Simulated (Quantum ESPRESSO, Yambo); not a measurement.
# Quasiparticle gap of ZrSeS (1T monolayer (Janus)) in Yambo, part 2 of 3

Aim: the G0W0 gap of ZrSeS (1T monolayer (Janus)) on PBE, step by step.

Quantum ESPRESSO 7.5 and Yambo 5.3.0; PBE and many-body steps on it, plane waves. Known limits of the many-body steps: not at the basis limit; exchange with frozen shells missing; no spin-orbit coupling.

So far. Step 2 (Ground state): The gap is indirect, with the least direct gap 0.49 eV higher. Step 3 (Bands along the symmetry lines): The gap is 0.757 eV, −0.019 eV from the run before at this level.

### Step 4. Empty states on the mesh, 6×6×1 mesh, 46 bands

Level of this step: DFT, PBE, plane waves, norm-conserving pseudopotentials (Quantum ESPRESSO).

The sums over transitions need many empty states on a uniform mesh; this step solves for them.

The input, pw.in:

```
&control
  calculation = 'nscf'
  prefix = 'x'
  outdir = 'o'
  pseudo_dir = 'pseudo'
/
&system
  ibrav = 0
  nat = 3
  ntyp = 3
  ecutwfc = 78.0
  nbnd = 46
  force_symmorphic = .true.
/
&electrons
  conv_thr = 1e-9
  electron_maxstep = 80
  diago_full_acc = .true.
  diago_thr_init = 5e-6
/
ATOMIC_SPECIES
  Zr 91.224 Zr.upf
  S 32.06 S.upf
  Se 78.971 Se.upf
CELL_PARAMETERS angstrom
  3.7479511334 0.0000000002 0.0000000000
  -1.8739755668 3.2458208936 0.0000000000
  0.0000000000 0.0000000000 16.0000000000
ATOMIC_POSITIONS crystal
  Zr 0.0000000000 0.0000000000 0.5051880381
  S 0.3333333333 0.6666666667 0.5917511271
  Se 0.6666666667 0.3333333333 0.4030608348
K_POINTS automatic
  6 6 1 0 0 0
```

Run with:

```sh
OMP_NUM_THREADS=1 mpirun -n 4 pw.x -nk 4 -in pw.in > pw.out
```

The log of the run:

```text
[banner, memory and clock lines left out]
Program PWSCF v.7.5 starts

     Atomic positions and unit cell read from directory:
     o/x.save/

     Message from routine setup:
     using ibrav=0 with symmetry is DISCOURAGED, use correct ibrav instead

     G-vector sticks info

     bravais-lattice index     =            0
     lattice parameter (alat)  =       7.0826  a.u.
     unit-cell volume          =    1313.5151 (a.u.)^3
     number of atoms/cell      =            3
     number of atomic types    =            3
     number of electrons       =        34.00
     number of Kohn-Sham states=           46
     kinetic-energy cutoff     =      78.0000  Ry
     charge density cutoff     =     312.0000  Ry
     Exchange-correlation= PBE
                           (   1   4   3   4   0   0   0)

     celldm(1)=   7.082601  celldm(2)=   0.000000  celldm(3)=   0.000000
     celldm(4)=   0.000000  celldm(5)=   0.000000  celldm(6)=   0.000000

     crystal axes: (cart. coord. in units of alat)
               a(1) = (   1.000000   0.000000   0.000000 )
               a(2) = (  -0.500000   0.866025   0.000000 )
               a(3) = (   0.000000   0.000000   4.268999 )

     reciprocal axes: (cart. coord. in units 2 pi/alat)
               b(1) = (  1.000000  0.577350 -0.000000 )
               b(2) = ( -0.000000  1.154701  0.000000 )
               b(3) = (  0.000000 -0.000000  0.234247 )
     Pseudo is Norm-conserving + core correction, Zval = 12.0
     Generated using ONCVPSP code by D. R. Hamann
     Using radial grid of 1622 points,  6 beta functions with:
     Pseudo is Norm-conserving + core correction, Zval =  6.0
     Generated using ONCVPSP code by D. R. Hamann
     Using radial grid of 1146 points,  6 beta functions with:
     Pseudo is Norm-conserving + core correction, Zval = 16.0
     Generated using ONCVPSP code by D. R. Hamann
     Using radial grid of 1214 points,  6 beta functions with:
     Zr               12.00    91.22400     Zr( 1.00)
     S                 6.00    32.06000     S ( 1.00)
     Se               16.00    78.97100     Se( 1.00)

      6 Sym. Ops. (no inversion) found

   Cartesian axes

     site n.     atom                  positions (alat units)
         1        Zr     tau(   1) = (   0.0000000   0.0000000   2.1566473  )
         2        S      tau(   2) = (  -0.0000000   0.5773503   2.5261850  )
         3        Se     tau(   3) = (   0.5000000   0.2886751   1.7206663  )

     number of k points=     7
                       cart. coord. in units 2pi/alat
        k(    1) = (   0.0000000   0.0000000   0.0000000), wk =   0.0555556
        k(    2) = (  -0.0000000   0.1924501   0.0000000), wk =   0.3333333
        k(    3) = (  -0.0000000   0.3849002   0.0000000), wk =   0.3333333
        k(    4) = (   0.0000000  -0.5773503   0.0000000), wk =   0.1666667
        k(    5) = (   0.1666667   0.2886751   0.0000000), wk =   0.3333333
        k(    6) = (   0.1666667   0.4811252   0.0000000), wk =   0.6666667
        k(    7) = (   0.3333333   0.5773503   0.0000000), wk =   0.1111111

     Dense  grid:   122137 G-vectors     FFT dimensions: (  40,  40, 180)

     The potential is recalculated from file :
     o/x.save/charge-density

     Starting wfcs are   23 randomized atomic wfcs +   23 random wfcs

     Band Structure Calculation

     End of band structure calculation

          k = 0.0000 0.0000 0.0000 ( 15169 PWs)   bands (ev):

   -49.9517 -47.2251 -47.2251 -47.2106 -47.2106 -47.2010 -27.9931 -27.8740
   -27.8740 -13.4005 -12.3990  -4.5966  -3.4636  -3.4636  -1.7113  -0.6279
    -0.6279   0.6364   0.6364   1.4524   4.1066   4.1066   4.1863   4.9838
[...]
15.1006  15.7631  16.2461  17.5557  17.5557  18.2231

          k =-0.0000 0.1925 0.0000 ( 15229 PWs)   bands (ev):

[...]
15.1216  15.3551  15.9358  16.4073  16.8141  17.0672

          k =-0.0000 0.3849 0.0000 ( 15259 PWs)   bands (ev):

[...]
6.5719   7.0809   7.7366   8.7461   9.5027   9.8800   9.9166  10.1779
    10.5360  11.3266  11.8479  11.9723  12.1767  12.8755  13.4585  13.7937
    14.2173  14.7226  15.1684  15.6310  15.9959  16.0261

          k = 0.0000-0.5774 0.0000 ( 15304 PWs)   bands (ev):

     [... further k-points ...]

     highest occupied, lowest unoccupied level (ev):    -0.6279    0.1295

     XML data file, pseudopotentials, collected wavefunctions
```

The job ended after 10 s (4 MPI ranks of Arm Neoverse V2, shared host; peak memory 0.62 GiB).

This step gave:

```
gap                                                           : 0.7574 eV
k of the valence top                                          : 0, 0, 0
k of the conduction bottom                                    : 0, -0.5, 0
least direct gap                                              : 1.264 eV
k points computed                                             : 7
lowest point of the top converged band, above the valence top : 15.53 eV
```

On this mesh the gap is 0.757 eV.

### Step 5. Conversion and set-up

This step: Yambo 5.3.0; conversion and set-up on PBE, plane waves, norm-conserving pseudopotentials.

The states are converted to the many-body program's format and the q mesh is built.

Run with:

```sh
(cd o/x.save; p2y > p2y.log; mv SAVE ../..); yambo > setup.log
```

The log of the run:

```text
 Yambo, version 5.3.0

 [02] CORE Variables Setup
 =========================

  [02.01] Unit cells
  ==================

  Cell kind             :  HCP
  Atoms in the cell     :  Zr  S  Se
  number of Zr atoms    :  1
  number of S  atoms    :  1
  number of Se atoms    :  1

  List of atomic masses
  Mass of Zr    :  91.22400
  Mass of S     :  32.06000
  Mass of Se    :  78.97100

  List of atomic coordinates    : [cc]
  Zr1       :   0.00000   0.00000  15.27467  order 1
  S1       : -0.48011E-09   4.0891       17.892      order 2
  Se1       :   3.54130   2.04457  12.18679  order 3

  Alat factors          :   7.08260   6.13371  30.23562 [a.u.]
  Direct lattice volume :   1313.52    [a.u.]
  Direct lattice vectors:  A[ 1 ]  A[ 2 ]  A[ 3 ]
   A[ 1 ]:   1.0000      0.61618E-10   0.0000      [iru]
    7.0826      0.37795E-09   0.0000      [cc]
   A[ 2 ]: -0.500000  1.000000  0.000000  [iru]
  -3.541301  6.133713  0.000000  [cc]
   A[ 3 ]:  0.000000  0.000000  1.000000  [iru]
    0.00000   0.00000  30.23562  [cc]

  Recip. lattice volume :  0.188845 [a.u.]
  Recip. lattice vectors:  B[ 1 ]  B[ 2 ]  B[ 3 ]
   B[ 1 ]:  1.000000  0.500000  0.000000  [iku]
   0.887130  0.512185 -0.000000  [cc]
   B[ 2 ]: -0.61618E-10   1.0000       0.0000      [iku]
  -0.54663E-10   1.0244       0.0000      [cc]
   B[ 3 ]:  0.000000  0.000000  1.000000  [iku]
   0.000000 -0.000000  0.207807  [cc]

  [02.02] Symmetries
  ==================

  Inversion symmetry    : yes
  Spatial inversion     : no
  Inversion index       :   7
  K-space Time-reversal : yes
  Magnetic symmetries   : no
  Time-reversal derived K-space symmetries:   7  12
  Group table correct   : yes
  Symmetries units      :  [cc]

   [S  1]:   1.0000      0.24124E-26   0.0000     -0.71342E-16   1.0000       0.0000       0.0000       0.0000       1.0000
   [S  2]: -0.500000  0.866025  0.000000 -0.866025 -0.500000  0.000000  0.000000  0.000000  1.000000
   [S  3]: -0.500000 -0.866025  0.000000  0.866025 -0.500000  0.000000  0.000000  0.000000  1.000000
   [S  4]:  -1.0000     -0.10672E-09   0.0000     -0.61618E-10   1.0000       0.0000       0.0000       0.0000       1.0000
   [S  5]:  0.500000  0.866025  0.000000  0.866025 -0.500000  0.000000  0.000000  0.000000  1.000000
   [S  6]:  0.500000 -0.866025  0.000000 -0.866025 -0.500000  0.000000  0.000000  0.000000  1.000000
   [S* 7]:  -1.0000     -0.24124E-26  -0.0000      0.71342E-16  -1.0000      -0.0000      -0.0000      -0.0000      -1.0000
   [S* 8]:  0.500000 -0.866025 -0.000000  0.866025  0.500000 -0.000000 -0.000000 -0.000000 -1.000000
   [S* 9]:  0.500000  0.866025 -0.000000 -0.866025  0.500000 -0.000000 -0.000000 -0.000000 -1.000000
   [S*10]:   1.0000      0.10672E-09  -0.0000      0.61618E-10  -1.0000      -0.0000      -0.0000      -0.0000      -1.0000
   [S*11]: -0.500000 -0.866025 -0.000000 -0.866025  0.500000 -0.000000 -0.000000 -0.000000 -1.000000
[...]
K/Q-points units:
  rlu = crystal or reduced units; cc = cartesian coordinates; iku = interal k-units

  K [1]          [rlu]:  0.000000  0.000000  0.000000
         WF components:  15169
  K [2]          [rlu]:  0.16801E-26  0.16667       0.0000
         WF components:  15229
  K [3]          [rlu]:  0.21162E-28  0.33333       0.0000
         WF components:  15259
  K [4]          [rlu]:  0.13014E-27 -0.50000       0.0000
         WF components:  15304
  K [5]          [rlu]:  0.166667  0.166667  0.000000
         WF components:  15290
  K [6]          [rlu]:  0.166667  0.333333  0.000000
         WF components:  15303
  K [7]          [rlu]:  0.333333  0.333333  0.000000
         WF components:  15264

  [02.05] Energies & Occupations
  ==============================

  [X] === General ===
  [X] Electronic Temperature                        :  0.000000  0.000000 [eV K]
  [X] Bosonic    Temperature                        :  0.000000  0.000000 [eV K]
  [X] Finite Temperature mode                       : no
  [X] El. density                                   :  0.17468E+24 [cm-3]
  [X] Fermi Level                                   : -0.627860 [eV]

  [X] === Gaps and Widths ===
  [X] Conduction Band Min                           :  0.757406 [eV]
  [X] Valence Band Max                              :  0.000000 [eV]
  [X] Filled Bands                                  :  17
  [X] Empty Bands                                   :   18   46
  [X] Direct Gap                                    :  1.264263 [eV]
  [X] Direct Gap localized at k                     :  1
  [X] Indirect Gap                                  :  0.757406 [eV]
  [X] Indirect Gap between kpts                     :   1   4
  [X] Last valence band width                       :  1.872880 [eV]
  [X] 1st conduction band width                     :  1.206504 [eV]

  E @ K [1]:  [eV]
  -49.32382 -46.59728 -46.59728 -46.58271 -46.58271 -46.57313 -27.36526 -27.24615
[...]
occ @ K [1]
[...]
E @ K [2]:  [eV]
[...]
occ @ K [2]
[...]
E @ K [3]:  [eV]
[...]
occ @ K [3]
[...]
E @ K [4]:  [eV]
[...]
occ @ K [4]
[...]
E @ K [5]:  [eV]
[...]
occ @ K [5]
[...]
E @ K [6]:  [eV]
[...]
occ @ K [6]
[...]
E @ K [7]:  [eV]
[...]
occ @ K [7]
[...]
0.000000  0.000000  0.000000  0.000000  0.000000  0.000000  0.000000  0.000000
   0.000000  0.000000  0.000000  0.000000  0.000000  0.000000  0.000000  0.000000

 [03] Transferred momenta grid and indexing
 ==========================================

 IBZ Q-points                                      :   7
 BZ  Q-points                                      :   36

 K/Q-points units:
 rlu = crystal or reduced units; cc = cartesian coordinates; iku = interal k-units

 Q [1]          [rlu]:  0.000000  0.000000  0.000000
 Q [2]          [rlu]: -0.13730E-16  0.16667       0.0000
 Q [3]          [rlu]: -0.27460E-16  0.33333       0.0000
 Q [4]          [rlu]:  0.41190E-16 -0.50000       0.0000
 Q [5]          [rlu]:  0.166667  0.166667  0.000000
 Q [6]          [rlu]:  0.166667  0.333333  0.000000
 Q [7]          [rlu]:  0.333333  0.333333  0.000000

  [03.01] X indexes
  =================

   [03.01.01] Sigma indexes
   ========================

 [06] Game Over & Game summary
```

(Part 2 of 3 ends here.)

[Paths, hosts, dates, memory and timing lines, banners, echoed tables and standing remarks are left out of the program output.]

[Logs are printed without paths, hosts, clocks, repeated set-up lines and the standing remarks that a program may print on its own settings, such as how far it seeks lower states.]

[Runs of the session that timed out or met a known fault of the program may be left out.]

[Hosts, paths, dates, database ids (printed as entryN), source tags and the programs' standing remarks are cut or masked in the printed files.]
